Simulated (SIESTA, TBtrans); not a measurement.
**21 atomic layers of ZnS(001), S-terminated, between Pd(100) leads (relaxed at zero bias, lead layers held): electron transport**

Aim: how much does the transmission of 21 atomic layers of ZnS(001), S-terminated, between Pd(100) leads (relaxed at zero bias, lead layers held) hang on the level of theory, and what does each level cost? The current runs along the third cell vector; the first and last atoms are layers of the leads.

Calculated with SIESTA 5.4.2 and TBtrans 5.4.2; PBE, numerical atomic orbitals (DZP), PseudoDojo norm-conserving files converted to PSML; other levels are named step by step, in the first sound run; inputs show where later runs differ.

In doubt: a PseudoDojo file used here is known to give poor structures and forces, which bears on pressures, cells, forces and phonons.

## Step 1: The starting structure

The cell holds 47 atoms: 26 Pd, 11 S and 10 Zn. Its edges and angles: a = 3.940 Å, b = 3.940 Å, c = 53.484 Å, α = 90.0°, β = 90.0°, γ = 90.0°. Regions: left electrode layer, 8 atoms (8 Pd); scattering region, 31 atoms (10 Pd, 11 S and 10 Zn); right electrode layer, 8 atoms (8 Pd). The structure's axis is c.

## Step 2: Relaxing the channel

The cell was put together by a script, and a conductance hangs on how the channel binds, so the channel relaxes first, in a cell of fixed length. The input lists the atoms that are held; the electrode layers are among them, since they must match the electrode run.

RELAX.fdf reads:

```
SystemLabel RELAX
NumberOfAtoms 47
NumberOfSpecies 3
%block ChemicalSpeciesLabel
  1 46 Pd
  2 16 S
  3 30 Zn
%endblock ChemicalSpeciesLabel
LatticeConstant 1.0 Ang
%block LatticeVectors
  3.940000 0.000000 0.000000
  0.000000 3.940000 0.000000
  0.000000 0.000000 53.483922
%endblock LatticeVectors
AtomicCoordinatesFormat Ang
%block AtomicCoordinatesAndAtomicSpecies
  0.000000 0.000000 0.985000 1
  1.970000 1.970000 0.985000 1
  1.970000 0.000000 2.955000 1
  0.000000 1.970000 2.955000 1
  0.000000 0.000000 4.925000 1
  1.970000 1.970000 4.925000 1
  1.970000 0.000000 6.895000 1
  0.000000 1.970000 6.895000 1
  0.000000 0.000000 8.865000 1
  1.970000 1.970000 8.865000 1
  1.970000 0.000000 10.835000 1
  0.000000 1.970000 10.835000 1
  0.000000 0.000000 12.406464 2
  1.970000 0.000000 13.741514 3
  1.970000 1.970000 15.076564 2
  0.000000 1.970000 16.411613 3
  0.000000 0.000000 17.746663 2
  1.970000 0.000000 19.081713 3
  1.970000 1.970000 20.416762 2
  0.000000 1.970000 21.751812 3
  0.000000 0.000000 23.086862 2
  1.970000 0.000000 24.421911 3
  1.970000 1.970000 25.756961 2
  0.000000 1.970000 27.092011 3
  0.000000 0.000000 28.427060 2
  1.970000 0.000000 29.762110 3
  1.970000 1.970000 31.097160 2
  0.000000 1.970000 32.432209 3
  0.000000 0.000000 33.767259 2
  1.970000 0.000000 35.102309 3
  1.970000 1.970000 36.437358 2
  0.000000 1.970000 37.772408 3
  0.000000 0.000000 39.107458 2
  1.970000 0.000000 40.678922 1
  0.000000 1.970000 40.678922 1
  0.000000 0.000000 42.648922 1
  1.970000 1.970000 42.648922 1
  1.970000 0.000000 44.618922 1
  0.000000 1.970000 44.618922 1
  0.000000 0.000000 46.588922 1
  1.970000 1.970000 46.588922 1
  1.970000 0.000000 48.558922 1
  0.000000 1.970000 48.558922 1
  0.000000 0.000000 50.528922 1
  1.970000 1.970000 50.528922 1
  1.970000 0.000000 52.498922 1
  0.000000 1.970000 52.498922 1
%endblock AtomicCoordinatesAndAtomicSpecies
XC.Functional GGA
XC.Authors PBE
PAO.BasisSize DZP
PAO.EnergyShift 0.01 Ry
PAO.SplitNorm 0.15
Mesh.Cutoff 200 Ry
ElectronicTemperature 1200 K
Spin non-polarized
MaxSCFIterations 100
SCF.MustConverge false
SCF.DM.Tolerance 0.001
SCF.H.Tolerance 0.01 eV
SCF.Mixer.Method Pulay
SCF.Mixer.Weight 0.1
SCF.Mixer.History 8
WriteMullikenPop 1
%block kgrid.MonkhorstPack
  3 0 0 0.0
  0 3 0 0.0
  0 0 1 0.0
%endblock kgrid.MonkhorstPack
MD.TypeOfRun Broyden
MD.Steps 14
MD.MaxForceTol 0.1 eV/Ang
MD.MaxDispl 0.15 Ang
Geometry.Must.Converge false
WriteForces true
WriteMDXmol true
%block Geometry.Constraints
  atom [1 -- 8]
  atom [40 -- 47]
%endblock Geometry.Constraints
```

Launch:

```sh
OMP_NUM_THREADS=1 mpirun -n 4 siesta RELAX.fdf > relax.out
```

The program printed:

```text
[set-up: chosen lines alone; mixer, timer, moment and ruler lines and repeats of a warning are left out throughout]
                           *  WELCOME TO SIESTA  *
reinit: Reading from file RELAX.fdf
reinit: System Label: RELAX
Semicore shell(s) with  8 electrons included in the valence for Pd
Semicore shell(s) with  8 electrons included in the valence for Zn
%block PAO.Basis                 # Define Basis set
# WARNING: This information might be incomplete!
Pd                    5                    # Species label, number of l-shells
 n=4   0   1                         # n, l, Nzeta
   2.568
   1.000
 n=5   0   2                         # n, l, Nzeta
   7.504      5.540
   1.000      1.000
 n=4   1   1                         # n, l, Nzeta
   2.914
   1.000
 n=5   1   1                         # n, l, Nzeta
   7.504
   1.000
 n=4   2   2                         # n, l, Nzeta
   4.908      3.224
   1.000      1.000
S                     2                    # Species label, number of l-shells
 n=3   0   2                         # n, l, Nzeta
   4.449      3.085
   1.000      1.000
 n=3   1   2 P   1                   # n, l, Nzeta, Polarization, NzetaPol
   5.501      3.851
   1.000      1.000
Zn                    5                    # Species label, number of l-shells
 n=3   0   1                         # n, l, Nzeta
   2.063
   1.000
 n=4   0   2                         # n, l, Nzeta
   5.524      3.917
   1.000      1.000
 n=3   1   1                         # n, l, Nzeta
   2.281
   1.000
 n=4   1   1                         # n, l, Nzeta
   5.524
   1.000
 n=3   2   2                         # n, l, Nzeta
   3.525      2.132
   1.000      1.000
%endblock PAO.Basis
siesta: System type = bulk
initatomlists: Number of atoms, orbitals, and projectors:     47   827   846
redata: Spin configuration                          = none
redata: Mesh Cutoff                                 =   200.0000 Ry
redata: Max. number of SCF Iter                     =      100
Total number of electrons:   734.000000
siesta: k-grid: Number of k-points = 5
  [ 1 -- 8 ]
  [ 40 -- 47 ]
                        Begin Broyden opt. move =      0
Attempting to read DM from file... Failed...
InitMesh: MESH = 36 x 36 x 480 = 622080
InitMesh: Mesh cutoff (required, used) =   200.000   222.607 Ry
[...]
iscf     Eharris(eV)        E_KS(eV)     FreeEng(eV)     dDmax    Ef(eV) dHmax(eV)
   scf:    1   -28149.514845  -113443.838681  -113446.570776  1.138433 -0.890619**********
   scf:    2 14157968.053700  4337569.071125  4337568.932802129.393672 22.802204**********
   scf:    3 -1495913.775844   254998.591323   254996.622228122.705621  2.344754**********
   scf:    4    96426.860033   129674.046095   129672.286573  5.362133  0.831054**********
   scf:    5   131752.762560   130712.930478   130711.168814  0.007936  0.834875**********
   scf:    6  -136934.496586  -148211.928556  -148212.988277  7.146117 -2.017828781.856276
   scf:    7    98200.956222   -72293.400973   -72294.890027  2.798979 -2.724951**********
   scf:    8   -86065.709076   -79467.044969   -79468.314920  1.000232 -2.989627**********
   scf:    9  -108347.686350   -94588.465820   -94589.214884  0.583757 -3.405572**********
   scf:   10  -150212.601727  -125318.440623  -125319.314842  0.567301 -3.668067**********
   scf:   11  -160363.059713  -153792.093036  -153793.379891  0.871848 -3.773644408.196695
   scf:   12  -155518.180049  -154775.910049  -154777.320492  0.164887 -3.760324302.621395
[... 112 or more further cycles, with the geometry moves between them ...]
   scf:   15  -156006.894573  -156006.895702  -156008.542984  0.000653 -3.670898  0.239520
   scf:   16  -156006.894378  -156006.895694  -156008.543250  0.000404 -3.669825  0.248614
   scf:   17  -156006.894911  -156006.895683  -156008.543124  0.000722 -3.668344  0.235330
   scf:   18  -156006.890532  -156006.895206  -156008.542936  0.000827 -3.668515  0.210959
   scf:   19  -156006.896755  -156006.896678  -156008.544159  0.000953 -3.667338  0.100832
   scf:   20  -156006.897176  -156006.896981  -156008.544328  0.000296 -3.667175  0.046117
   scf:   21  -156006.897066  -156006.897045  -156008.544316  0.000443 -3.666503  0.066868
   scf:   22  -156006.896284  -156006.896849  -156008.544065  0.000498 -3.665846  0.077085
   scf:   23  -156006.897179  -156006.897180  -156008.544399  0.000302 -3.666029  0.016021
   scf:   24  -156006.896941  -156006.897100  -156008.544350  0.000141 -3.666275  0.061072
   scf:   25  -156006.897168  -156006.897187  -156008.544375  0.000166 -3.666003  0.047851
   scf:   26  -156006.897212  -156006.897220  -156008.544408  0.000075 -3.666031  0.006850
SCF Convergence by DM+H criterion
max |DM_out - DM_in|         :     0.0000753308
max |H_out - H_in|      (eV) :     0.0068503329
SCF cycle converged after 26 iterations
[...]
siesta: E_KS(eV) =          -156006.8972
[...]
Max    0.095524    constrained
[...]
outcoor: Relaxed atomic coordinates (Ang):
[...]
siesta: Final energy (eV):
siesta:  Band Struct. =  -24210.953793
siesta:       Kinetic =   58503.605581
siesta:       Hartree =  380122.521245
siesta:         Edftu =       0.000000
siesta:       Eso     =       0.000000
siesta:    Ext. field =       0.000000
siesta:         Exch. =  -20781.054466
siesta:         Corr. =   -1252.609845
siesta:     Bulk bias =       0.000000
siesta:   Exch.-corr. =  -22033.664311
siesta:  Ion-electron = -822776.598035
siesta:       Ion-ion =  250177.238300
siesta:       Ekinion =       0.000000
siesta: D3 dispersion =       0.000000
siesta:         Total = -156006.897220
siesta:         Fermi =      -3.666031
[...]
WARNING: BASIS_ENTHALPY and BASIS_HARRIS_ENTHALPY files are deprecated. They will be removed in future releases.
[...]
Job completed
Job completed
```

The job ended after 9.1 min (4 MPI ranks of Arm Neoverse V2, shared host; peak memory 1.2 GiB).

Relaxation path:

```csv
step,energy less that of the first step (eV)
1,0.0000
2,-0.0426
3,-0.1359
4,-0.1448
```

The atoms that moved most (Å):

```csv
atom,dx,dy,dz,length
Pd12,0.000,0.000,0.107,0.107
Pd34,0.000,0.000,-0.107,0.107
Pd35,0.000,0.000,0.041,0.041
Pd11,0.000,0.000,-0.040,0.040
S33,0.000,0.000,0.034,0.034
S13,0.000,0.000,-0.032,0.032
Pd9,0.000,0.000,0.031,0.031
Pd37,0.000,0.000,0.030,0.030
```

Numbers from this step:

```
free energy                            : -156008.5444 eV
Fermi energy                           : -3.666 eV
orbitals                               : 827
largest force component on a free atom : 0.09552 eV/Å
geometry steps                         : 5
```

The path lists 4 of the run's 5 geometries; the energy of the last one is missing from the table. From the first geometry to the last the energy changes by -0.159 eV.

## Step 3: One principal layer of the lead

This step: PBE, numerical atomic orbitals (DZP), PseudoDojo norm-conserving files converted to PSML; periodic bulk run (SIESTA 5.4.2).

System of this step: principal layer of the lead. The cell holds 8 atoms: 8 Pd. Its edges and angles: a = 3.940 Å, b = 3.940 Å, c = 7.880 Å, α = 90.0°, β = 90.0°, γ = 90.0°. The structure's axis is c.

First the electrode alone: a periodic run of one principal layer, saved for the self-energies. Its Fermi level is the reference for all that follows.

ELEC.fdf reads:

```
SystemLabel ELEC
NumberOfAtoms 8
NumberOfSpecies 3
%block ChemicalSpeciesLabel
  1 46 Pd
  2 16 S
  3 30 Zn
%endblock ChemicalSpeciesLabel
LatticeConstant 1.0 Ang
%block LatticeVectors
  3.940000 0.000000 0.000000
  0.000000 3.940000 0.000000
  0.000000 0.000000 7.880000
%endblock LatticeVectors
AtomicCoordinatesFormat Ang
%block AtomicCoordinatesAndAtomicSpecies
  0.000000 0.000000 0.985000 1
  1.970000 1.970000 0.985000 1
  1.970000 0.000000 2.955000 1
  0.000000 1.970000 2.955000 1
  0.000000 0.000000 4.925000 1
  1.970000 1.970000 4.925000 1
  1.970000 0.000000 6.895000 1
  0.000000 1.970000 6.895000 1
%endblock AtomicCoordinatesAndAtomicSpecies
XC.Functional GGA
XC.Authors PBE
PAO.BasisSize DZP
PAO.EnergyShift 0.01 Ry
PAO.SplitNorm 0.15
Mesh.Cutoff 300 Ry
ElectronicTemperature 300 K
Spin non-polarized
MaxSCFIterations 200
SCF.MustConverge true
SCF.DM.Tolerance 0.0001
SCF.H.Tolerance 0.001 eV
SCF.Mixer.Method Pulay
SCF.Mixer.Weight 0.05
SCF.Mixer.History 10
WriteMullikenPop 1
%block kgrid.MonkhorstPack
  6 0 0 0.0
  0 6 0 0.0
  0 0 12 0.0
%endblock kgrid.MonkhorstPack
Diag.ParallelOverK true
TS.HS.Save true
TS.DE.Save true
```

Launch:

```sh
OMP_NUM_THREADS=1 mpirun -n 4 siesta ELEC.fdf > periodic.lead.out
```

The program printed:

```text
[set-up: chosen lines alone; mixer, timer, moment and ruler lines and repeats of a warning are left out throughout]
                           *  WELCOME TO SIESTA  *
reinit: Reading from file ELEC.fdf
reinit: System Label: ELEC
Semicore shell(s) with  8 electrons included in the valence for Pd
Semicore shell(s) with  8 electrons included in the valence for Zn
%block PAO.Basis                 # Define Basis set
# WARNING: This information might be incomplete!
Pd                    5                    # Species label, number of l-shells
 n=4   0   1                         # n, l, Nzeta
   2.568
   1.000
 n=5   0   2                         # n, l, Nzeta
   7.504      5.540
   1.000      1.000
 n=4   1   1                         # n, l, Nzeta
   2.914
   1.000
 n=5   1   1                         # n, l, Nzeta
   7.504
   1.000
 n=4   2   2                         # n, l, Nzeta
   4.908      3.224
   1.000      1.000
S                     2                    # Species label, number of l-shells
 n=3   0   2                         # n, l, Nzeta
   4.449      3.085
   1.000      1.000
 n=3   1   2 P   1                   # n, l, Nzeta, Polarization, NzetaPol
   5.501      3.851
   1.000      1.000
Zn                    5                    # Species label, number of l-shells
 n=3   0   1                         # n, l, Nzeta
   2.063
   1.000
 n=4   0   2                         # n, l, Nzeta
   5.524      3.917
   1.000      1.000
 n=3   1   1                         # n, l, Nzeta
   2.281
   1.000
 n=4   1   1                         # n, l, Nzeta
   5.524
   1.000
 n=3   2   2                         # n, l, Nzeta
   3.525      2.132
   1.000      1.000
%endblock PAO.Basis
siesta: System type = bulk
initatomlists: Number of atoms, orbitals, and projectors:      8   152   144
redata: Spin configuration                          = none
redata: Mesh Cutoff                                 =   300.0000 Ry
redata: Max. number of SCF Iter                     =      200
Total number of electrons:   144.000000
siesta: k-grid: Number of k-points = 240
Attempting to read DM from file... Failed...
InitMesh: MESH = 48 x 48 x 90 = 207360
InitMesh: Mesh cutoff (required, used) =   300.000   360.524 Ry
[...]
iscf     Eharris(eV)        E_KS(eV)     FreeEng(eV)     dDmax    Ef(eV) dHmax(eV)
   scf:    1   -29449.900845   -29485.222995   -29485.285939  0.466732 -4.843075  2.672730
   scf:    2   -29485.963507   -29485.601126   -29485.664172  0.018987 -4.930844  2.334484
   scf:    3   -29487.251231   -29486.800600   -29486.865350  0.127716 -5.539849  0.021585
   scf:    4   -29486.800682   -29486.800643   -29486.865622  0.000883 -5.546172  0.015692
   scf:    5   -29486.800365   -29486.800557   -29486.866053  0.003224 -5.557837  0.002784
   scf:    6   -29486.800521   -29486.800540   -29486.866061  0.000505 -5.558334  0.000918
   scf:    7   -29486.800494   -29486.800517   -29486.866062  0.000290 -5.558858  0.000614
   scf:    8   -29486.800520   -29486.800519   -29486.866062  0.000010 -5.558875  0.000566
SCF Convergence by DM+H criterion
max |DM_out - DM_in|         :     0.0000098122
max |H_out - H_in|      (eV) :     0.0005663597
SCF cycle converged after 8 iterations
[...]
siesta: E_KS(eV) =           -29486.8005
[...]
Max    0.006388    constrained
[...]
siesta: Final energy (eV):
siesta:  Band Struct. =   -4726.728724
siesta:       Kinetic =    9874.351514
siesta:       Hartree =    5747.462813
siesta:         Edftu =       0.000000
siesta:       Eso     =       0.000000
siesta:    Ext. field =       0.000000
siesta:         Exch. =   -4340.815987
siesta:         Corr. =    -261.009015
siesta:     Bulk bias =       0.000000
siesta:   Exch.-corr. =   -4601.825001
siesta:  Ion-electron =  -22291.299445
siesta:       Ion-ion =  -18215.490399
siesta:       Ekinion =       0.000000
siesta: D3 dispersion =       0.000000
siesta:         Total =  -29486.800519
siesta:         Fermi =      -5.558875
[...]
WARNING: BASIS_ENTHALPY and BASIS_HARRIS_ENTHALPY files are deprecated. They will be removed in future releases.
[...]
Mulliken Atomic Populations:
Atom #   charge [q] valence [e]  Species
     1    -0.000000   18.000000  Pd
     2    -0.000000   18.000000  Pd
     3    -0.000000   18.000000  Pd
     4    -0.000000   18.000000  Pd
     5     0.000000   18.000000  Pd
     6     0.000000   18.000000  Pd
     7     0.000000   18.000000  Pd
     8     0.000000   18.000000  Pd
--------------------
 Total     0.000000
[...]
Job completed
Job completed
```

It took 17 s on 4 MPI ranks; peak memory 0.88 GiB.

This step gave:

- free energy: -29486.8661 eV
- Fermi energy: -5.559 eV
- orbitals: 152
- largest coupling past the next principal layer: 0 eV

SIESTA lists orbital radii in bohr. The longest on the lead's atoms, 7.50 bohr, is 3.97 Å, so two such orbitals overlap up to 7.94 Å; the nearest atoms of layers two apart are 10.05 Å apart. The projectors of the pseudopotentials let the Hamiltonian reach a little farther than the overlap.

The open system couples each principal layer to its neighbours alone. The stored Hamiltonian has no element past the next layer.

(Part 1 of 4 ends here.)

[Logs are printed without paths, hosts, clocks, repeated set-up lines and the standing remarks that a program may print on its own settings, such as how far it seeks lower states.]

[Hosts, paths, dates, database ids (printed as entryN), source tags and the programs' standing remarks are cut or masked in the printed files.]

[The hand estimate by Mott's formula is printed only where it lies within 25 % of the full integral.]
